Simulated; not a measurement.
## RbH (model cell, started as layered BN type): heat capacity C_V against temperature, fitted and tested on a withheld row

System: RbH (model cell, started as layered BN type), 2 Rb and 2 H in the cell, space group P6_3/mmc. Cell as run: a = 4.955, b = 4.955, c = 5.889 Å, angles 90.0, 90.0, 120.0°, 4 atoms. From the study “RbH (model cell, started as layered BN type): from the cell to its phonons”.

Method: DFT PBEsol, scalar-relativistic, plane waves, PAW; PAW set soft_1. Settings shared by all rows: cutoff 420 eV, 6×6×4 k-mesh, 3×3×2 q-mesh, fixed occupations, PAW set soft 1. The program's warnings: phonon interpolation lacks quadrupole term. Without the field, the optical modes at Γ span 55 to 568 cm⁻¹. With the macroscopic field of the longitudinal modes the top of the zone-centre spectrum lies at 728 cm⁻¹, against 568 cm⁻¹ without it. The starting cell was built on a prototype and not taken from a measurement, so the phase need not exist. These are harmonic frequencies at zero temperature: anharmonic shifts, linewidths and thermal expansion are left out.

Harmonic thermodynamic functions per atom, from the density of states. Interpolated from a 3×3×2 q mesh.

Results; the value marked ? is withheld:

| temperature (K) | heat capacity C_V (J/mol-atom/K) |
| --- | --- |
| 0 | 0.00 |
| 50 | 9.74 |
| 100 | 12.00 |
| 200 | 16.06 |
| 300 | 19.41 |
| 400 | 21.36 |
| 500 | 22.48 |
| 600 | ? |
| 700 | 23.60 |
| 800 | 23.90 |
| 900 | 24.11 |
| 1000 | 24.26 |

Q: Fit the rows given and predict the heat capacity C_V at temperature = 600 K.

**Law.** At high temperature the harmonic heat capacity approaches 3R as C_V = 3R (1 − Θ²/20T² + b/T⁴), a parabola in 1/T², with Θ the second-moment Debye temperature. Only rows above 0.85 × 3R are used. In symbols, C_V = c0 + c1 w + c2 w², w = 10⁴/T², with heat capacity C_V in J/mol-atom/K.

**Fit.** Least squares on 6 rows gives c0 = 24.9276, c1 = -68.6544 and c2 = 185.31.

| temperature (K) | w | computed | fit | computed − fit |
| --- | --- | --- | --- | --- |
| 400 | 0.0625 | 21.36 | 21.361 | -0.001 |
| 500 | 0.04 | 22.48 | 22.478 | 0.002 |
| 700 | 0.020408 | 23.60 | 23.604 | -0.004 |
| 800 | 0.015625 | 23.90 | 23.900 | 0.000 |
| 900 | 0.012346 | 24.11 | 24.108 | 0.002 |
| 1000 | 0.01 | 24.26 | 24.260 | 0.000 |

The intercept, 24.93, stands against 3R = 24.94 J/(mol K). From the linear term, Θ = √(−20 × 10⁴ c1 / c0) = 742 K.

**Prediction.** At temperature = 600 K, w = 0.027778, so the law predicts 23.164 J/mol-atom/K. The computed value is 23.16 J/mol-atom/K, within one unit of its last digit of the prediction. The row lies between fitted rows, so this is an interpolation. The miss is of the size of the rounding of the printed values.

Measured cost: 39 s on 4 threads of Intel Xeon Platinum 8488C (Sapphire Rapids), shared host (DFPT phonons, PBEsol, RbH, 4 atoms, k-mesh 6×6×4, cutoff 420 eV, q-mesh 3×3×2).

[Hosts, paths, dates, database ids (printed as entryN), source tags and the programs' standing remarks are cut or masked in the printed files.]
